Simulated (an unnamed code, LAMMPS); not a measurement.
# Na+ TFSI- in fluoroethylene carbonate at 400 K (228 atoms) in motion, part 2 of 2

Wanted: a short trajectory of Na+ TFSI- in fluoroethylene carbonate at 400 K (228 atoms) with its pair distributions.

unnamed code; Kohn-Sham DFT, PBE+D3(BJ), PAW (set soft_2), plane waves.

The cell: 3 N, 6 S, 66 O, 60 C, 36 F, 54 H and 3 Na. The network of contacts between molecules at the start is that of the classical potential that made the cell. The density was typed from a rule of thumb and may lie off the real one at this temperature. The Brillouin zone is sampled at Γ only, in a cell whose shortest periodic width is 14 Å.

So far. Step 4 (Dynamics started at 400 K): Over the second half of 24 fs the temperature averages 463 K, falling from about 503 to 456 K (means over the first and last quarter of that half). From first frame to last H has the largest mean square displacement, 0.067 Å² at the end; the farthest move is 0.50 Å. The mean temperature of 463 K lies well off the 400 K of the input, so the thermostat hasn't yet brought the run to equilibrium. The run spans 0.02 ps, too short for its means to be equilibrium values.

**6. Single point at the last frame**

The last frame is solved once more, with the analyses that the dynamics left out.

The input, input.yaml:

```yaml
crystal:
  lattice:
    - [14.35526, 0.0, 0.0]
    - [0.0, 14.35526, 0.0]
    - [0.0, 0.0, 14.35526]
  atoms:
    - { symbol: "N", position: [0.86041, 0.66284, 0.16541] }
    - { symbol: S, position: [0.802, 0.58338, 0.11384] }
    - { symbol: O, position: [0.851, 0.49329, 0.12414] }
    - { symbol: O, position: [0.70035, 0.59833, 0.12163] }
    - { symbol: C, position: [0.82838, 0.6132, 0.98845] }
    - { symbol: F, position: [0.80084, 0.54153, 0.93849] }
    - { symbol: F, position: [0.79338, 0.69097, 0.95406] }
    - { symbol: F, position: [0.92375, 0.62401, 0.98588] }
    - { symbol: S, position: [0.81252, 0.76606, 0.16248] }
    - { symbol: O, position: [0.83442, 0.82018, 0.07678] }
    - { symbol: O, position: [0.72134, 0.76346, 0.21104] }
    - { symbol: C, position: [0.88254, 0.82429, 0.24787] }
    - { symbol: F, position: [0.84009, 0.90657, 0.26175] }
    - { symbol: F, position: [0.87911, 0.77865, 0.33003] }
    - { symbol: F, position: [0.97016, 0.83461, 0.22238] }
    - { symbol: "N", position: [0.85075, 0.87388, 0.88966] }
    - { symbol: S, position: [0.768, 0.8948, 0.81662] }
    - { symbol: O, position: [0.67717, 0.86667, 0.85549] }
    - { symbol: O, position: [0.77301, 0.98508, 0.77158] }
    - { symbol: C, position: [0.78669, 0.81472, 0.7202] }
    - { symbol: F, position: [0.8203, 0.84942, 0.64063] }
    - { symbol: F, position: [0.84499, 0.74863, 0.75592] }
    - { symbol: F, position: [0.69714, 0.7823, 0.69454] }
    - { symbol: S, position: [0.95241, 0.90691, 0.86754] }
    - { symbol: O, position: [0.01598, 0.84903, 0.92169] }
    - { symbol: O, position: [0.97028, 0.92677, 0.76926] }
    - { symbol: C, position: [0.95253, 0.02792, 0.91827] }
    - { symbol: F, position: [0.02896, 0.07266, 0.88782] }
    - { symbol: F, position: [0.87389, 0.08051, 0.89236] }
    - { symbol: F, position: [0.95695, 0.02388, 0.01082] }
    - { symbol: "N", position: [0.37538, 0.60388, 0.0029] }
    - { symbol: S, position: [0.43382, 0.51648, 0.04124] }
    [... 190 atom lines left out ...]
    - { symbol: H, position: [0.56951, 0.26289, 0.20675] }
    - { symbol: H, position: [0.60801, 0.43198, 0.17058] }
    - { symbol: H, position: [0.71962, 0.40635, 0.21548] }
    - { symbol: Na, position: [0.61145, 0.01036, 0.76432] }
    - { symbol: Na, position: [0.14121, 0.89748, 0.80993] }
    - { symbol: Na, position: [0.58436, 0.68818, 0.15576] }
kpoints:
  mp_grid: { grid: [1, 1, 1] }
hamiltonian:
  xc: pbe
  dispersion: d3bj
scf:
  occupations: { method: fermi_dirac, width: 0.025 }
output:
  forces: true
  stress: true
  populations: true
  dos:
    method: { smearing: { sigma: 0.15 } }
    de: 0.1
    projected: { site_lists: { C: [C], F: [F], H: [H], "N": ["N"], Na: [Na] } }
  eigenvalues: true
  write_density: true
  write_potential: true
  volumetric_format: npy
  elf: true
```

Command:

```console
$ dft run input.yaml --threads 4 --pin off --max-ram 8192MiB --backend cpu --events-out ev --progress --plain --runs-dir out
```

The job ended after 2 min (4 threads of Arm Neoverse V2, shared host; peak memory 5 GiB).

The program notes that the exchange-correlation potential is rough where the density is thin.

The run gave:

```
free energy                                      : -93430.6207 eV
free energy per atom                             : -409.7834 eV/atom
SCF cycles                                       : 11
pressure                                         : -0.6136 GPa
r.m.s. force component                           : 1.026 eV/Å
longest force                                    : 5.644 eV/Å
Fermi energy                                     : 2.239 eV
gap (highest filled to lowest empty level) : 3.67 eV
spilling of the projection                       : 0.01296
```

Length of the force by element:

| element | coordination | atoms | mean length of the force (eV/Å) | spread | least | most |
| --- | --- | --- | --- | --- | --- | --- |
| C | all | 60 | 2.19 | 1.15 | 0.337 | 5.64 |
| F | all | 36 | 1.08 | 0.519 | 0.248 | 2.21 |
| H | all | 54 | 1.01 | 0.402 | 0.257 | 2.01 |
| N | all | 3 | 1.34 | 0.495 | 0.646 | 1.75 |
| Na | all | 3 | 0.517 | 0.268 | 0.169 | 0.820 |
| O | all | 66 | 1.61 | 0.812 | 0.220 | 5.16 |
| S | all | 6 | 1.67 | 0.565 | 1.18 | 2.83 |

Löwdin charges by element (they lack the spilled electrons, 0.058 e an atom on average):

| element | coordination | atoms | mean charge (e) | spread | least | most |
| --- | --- | --- | --- | --- | --- | --- |
| C | all | 60 | 0.371 | 0.326 | -0.104 | 0.749 |
| F | all | 36 | -0.248 | 0.0457 | -0.381 | -0.186 |
| H | all | 54 | 0.237 | 0.0146 | 0.206 | 0.273 |
| N | all | 3 | -0.858 | 0.0199 | -0.879 | -0.832 |
| Na | all | 3 | 0.769 | 0.0024 | 0.767 | 0.772 |
| O | all | 66 | -0.385 | 0.169 | -0.767 | -0.231 |
| S | all | 6 | 2.12 | 0.0325 | 2.07 | 2.16 |

Density of states as counts of states in windows of 1 eV (from the Fermi level), total and the larger projections:

| from (eV) | to (eV) | total | C p | F p | H s |
| --- | --- | --- | --- | --- | --- |
| -14 | -13 | 33.8 | 6.8 | 3.6 | 3.0 |
| -13 | -12 | 18.0 | 3.8 | 3.1 | 0.8 |
| -12 | -11 | 46.6 | 11.9 | 10.9 | 0.5 |
| -11 | -10 | 58.1 | 17.6 | 20.1 | 3.0 |
| -10 | -9 | 50.6 | 15.8 | 8.3 | 4.3 |
| -9 | -8 | 68.5 | 18.8 | 11.1 | 6.6 |
| -8 | -7 | 107.8 | 19.5 | 36.1 | 4.6 |
| -7 | -6 | 82.9 | 11.7 | 40.2 | 4.5 |
| -6 | -5 | 89.3 | 7.6 | 36.5 | 2.6 |
| -5 | -4 | 92.4 | 9.5 | 15.3 | 3.0 |
| -4 | -3 | 79.3 | 4.6 | 3.3 | 2.8 |
| -3 | -2 | 9.8 | 0.5 | 0.6 | 0.1 |
| -2 | -1 | 3.8 | 0.1 | 0.1 | 0.0 |
| -1 | 1 | 0.0 | 0.0 | 0.0 | 0.0 |
| 1 | 2 | 2.9 | 1.5 | 0.1 | 0.1 |
| 2 | 3 | 34.7 | 15.9 | 0.9 | 1.3 |
| 3 | 4 | 51.8 | 16.4 | 1.7 | 4.5 |
| 4 | 5 | 62.4 | 18.5 | 3.3 | 6.8 |

Between -26 and -14 eV lie 201 more states.

The stored curve holds about 941 of the 1020 electrons; the rest, give or take the few that broadening carries across the Fermi level, lie in deeper levels below its range.

Not all projections were asked for or kept, so they needn't add up to the total.

The levels nearest the highest filled one (over half full), pooled over k-points and spins:

| level less the highest filled one (eV) | occupation |
| --- | --- |
| -1.12 | 2 |
| -1.00 | 2 |
| -0.913 | 2 |
| -0.694 | 2 |
| -0.042 | 2 |
| 0 | 2 |
| 3.67 | 0 |
| 3.89 | 0 |
| 3.90 | 0 |
| 3.95 | 0 |
| 4.18 | 0 |
| 4.27 | 0 |

Electrostatic potential energy in the ac plane at fractional y = 0.020, with atoms of C and F and H and O and Na within 0.2 Å of it. With pseudopotentials it is smooth inside the atoms' cores, unlike the true potential.

Values in eV, 13 rows by 16 columns, each cell a mean:
```
 -2   6   6   6   6   3  -3  -9   0   6   7   7   7   6  -6 -34
 -3   4   6   6   6   3   1  -2  -2   5   5   6   6   5  -3 -18
  5   6   5   4   6   6   6   5   2 -15 -14   3  -9   4   5   5
  6   6  -8 -26   3   6   6   6   4 -10  -9   4   1   6   6   5
  4   5   3 -25  -9   5   6   6   5  -1   4   6   6   6   4   2
-13 -11   4 -20 -18 -15 -18   5   0  -8   3   6   6   6   5   2
-16 -27   2   2 -22 -14   1   5 -16 -21   3   6   7   7   6   4
 -8 -24   1   5   2   4   2 -12 -31 -16   4   6   7   6   6   5
  5   5   6   6   5   6   3 -10  -6   0   5   7   5   5   6   6
  6   1   1   4  -7   3   6   6   5   6   6   7   6   5   5   4
  6 -20 -16   2  -2   4   5   5   6   6   7   7   7   6   4   3
  6   5   4   4   3   5   2  -5   3   6   7   7   7   7   6   5
  1   6   5   5   5   6   3 -26 -22   4   7   7   7   7   0 -30
```
Columns run along a (14.4 Å; values clipped at the 3rd and 97th percentile), rows up along c (14.4 Å). Atoms in or near the plane, at fractional coordinates: C at (0.95, 0.92), F at (0.96, 0.01), F at (0.11, 0.19), H at (0.28, 0.23), C at (0.54, 0.40), C at (0.48, 0.02), O at (0.05, 0.53), C at (0.07, 0.44), C at (0.29, 0.51), Na at (0.61, 0.76).

Valence density in the ac plane at fractional y = 0.020, with atoms of C and F and H and O and Na within 0.2 Å of it. It is the smooth field of the valence electrons, not physical close to the nuclei.

Values in units of 1e0 e/Å³, 13 rows by 16 columns, each cell a mean:
```
0.4 0.1 0.0 0.1 0.0 0.1 0.5 0.8 0.3 0.0 0.0 0.0 0.0 0.1 0.5 1.8
0.6 0.2 0.0 0.0 0.0 0.1 0.2 0.5 0.8 0.1 0.0 0.0 0.1 0.2 0.5 0.8
0.1 0.0 0.2 0.3 0.0 0.0 0.0 0.2 0.3 3.0 2.8 0.2 1.3 0.3 0.0 0.1
0.0 0.0 1.4 3.0 0.3 0.0 0.0 0.0 0.0 1.8 1.6 0.1 0.6 0.1 0.0 0.0
0.1 0.0 0.2 1.4 0.6 0.1 0.1 0.0 0.1 0.7 0.2 0.0 0.0 0.0 0.0 0.1
1.6 1.6 0.2 2.0 1.1 1.5 2.8 0.1 0.3 0.8 0.2 0.0 0.0 0.0 0.0 0.2
1.6 2.1 0.2 0.2 1.1 0.8 0.5 0.1 1.8 2.0 0.1 0.0 0.0 0.0 0.1 0.1
0.4 1.2 0.3 0.0 0.2 0.1 0.5 1.8 1.4 0.9 0.1 0.1 0.1 0.1 0.2 0.1
0.0 0.1 0.1 0.0 0.0 0.0 0.5 1.7 0.5 0.3 0.0 0.1 0.1 0.1 0.0 0.0
0.0 0.6 0.5 0.1 0.4 0.1 0.0 0.0 0.0 0.0 0.0 0.0 0.0 0.1 0.1 0.0
0.1 3.8 2.7 0.2 0.4 0.1 0.0 0.0 0.0 0.0 0.0 0.0 0.0 0.0 0.1 0.1
0.0 0.1 0.1 0.1 0.4 0.1 0.1 0.5 0.2 0.1 0.0 0.0 0.0 0.0 0.0 0.1
0.5 0.0 0.0 0.1 0.1 0.0 0.2 1.3 1.0 0.2 0.0 0.0 0.0 0.0 0.7 5.6
```
Columns run along a (14.4 Å), rows up along c (14.4 Å). Atoms in or near the plane, at fractional coordinates: C at (0.95, 0.92), F at (0.96, 0.01), F at (0.11, 0.19), H at (0.28, 0.23), C at (0.54, 0.40), C at (0.48, 0.02), O at (0.05, 0.53), C at (0.07, 0.44), C at (0.29, 0.51), Na at (0.61, 0.76).

Mean Löwdin charges: C +0.37, F -0.25, H +0.24, N -0.86, Na +0.77, O -0.38 e (they miss 1.3 % of the electrons, so they add up to more than the cell's charge).

A closer look about C47, picked at random: 14 atoms, nearest first, numbered in the order of the input, with positions taken from that point.

| atom | x | y | z | distance (Å) | Löwdin charge (e) | Fx | Fy | Fz (eV/Å) |
| --- | --- | --- | --- | --- | --- | --- | --- | --- |
| C47 | 0.00 | 0.00 | 0.00 | 0.00 | 0.39 | 2.57 | 1.65 | 0.67 |
| H53 | -0.39 | -0.54 | 0.82 | 1.06 | 0.25 | -0.66 | -0.62 | 0.91 |
| O52 | -0.24 | -0.55 | -1.17 | 1.31 | -0.23 | -1.60 | -2.65 | -4.13 |
| F46 | -0.60 | 1.26 | -0.07 | 1.40 | -0.29 | 0.15 | 0.35 | 0.71 |
| C48 | 1.55 | 0.12 | -0.04 | 1.56 | -0.10 | 0.23 | -1.77 | -0.95 |
| H55 | 1.88 | 0.97 | 0.48 | 2.17 | 0.25 | 0.79 | 1.23 | 0.53 |
| C50 | 0.70 | -0.22 | -2.12 | 2.25 | 0.73 | -0.15 | 2.10 | -0.92 |
| H54 | 2.15 | -0.83 | 0.20 | 2.31 | 0.22 | -1.06 | 1.13 | 0.29 |
| O49 | 1.78 | 0.27 | -1.51 | 2.36 | -0.27 | 0.28 | -0.08 | 1.65 |
| F15 | -2.57 | -1.54 | 0.37 | 3.02 | -0.19 | 0.54 | 0.47 | -0.17 |
| O51 | 0.57 | -0.09 | -3.33 | 3.38 | -0.40 | -0.30 | -1.16 | 1.10 |
| O162 | -1.51 | -0.07 | 3.10 | 3.45 | -0.27 | 0.14 | -0.83 | -1.48 |
| H154 | -3.15 | 1.64 | 0.05 | 3.55 | 0.23 | 0.49 | -0.31 | -0.11 |
| O161 | -0.55 | 2.06 | 2.87 | 3.58 | -0.40 | -0.52 | -1.72 | -0.05 |

**7. Results**

| Item | Value |
| --- | --- |
| mean temperature, second half | 463.1 K |
| temperature swing, second half | 26.97 K |
| free energy per atom | -409.7834 eV/atom |
| pressure | -0.6136 GPa |
| r.m.s. force component | 1.026 eV/Å |
| gap (highest filled to lowest empty level) | 3.67 eV |
| wall time of the 3 DFT runs | 36 min |

In words: Over the second half of 24 fs the temperature averages 463 K, falling from about 503 to 456 K (means over the first and last quarter of that half). The mean temperature of 463 K lies well off the 400 K of the input, so the thermostat hasn't yet brought the run to equilibrium. The run spans 0.02 ps, too short for its means to be equilibrium values. Between filled and empty levels lie 3.67 eV (at Γ alone); a semilocal functional tends to put such gaps too low. In a disordered cell it changes from sample to sample and from frame to frame.

**Limits.** The pressure of a single frame lacks the kinetic term, about 0.49 GPa here.

[Logs are printed without paths, hosts, clocks, repeated set-up lines and the standing remarks that a program may print on its own settings, such as how far it seeks lower states.]

[Hosts, paths, dates, database ids (printed as entryN), source tags and the programs' standing remarks are cut or masked in the printed files.]
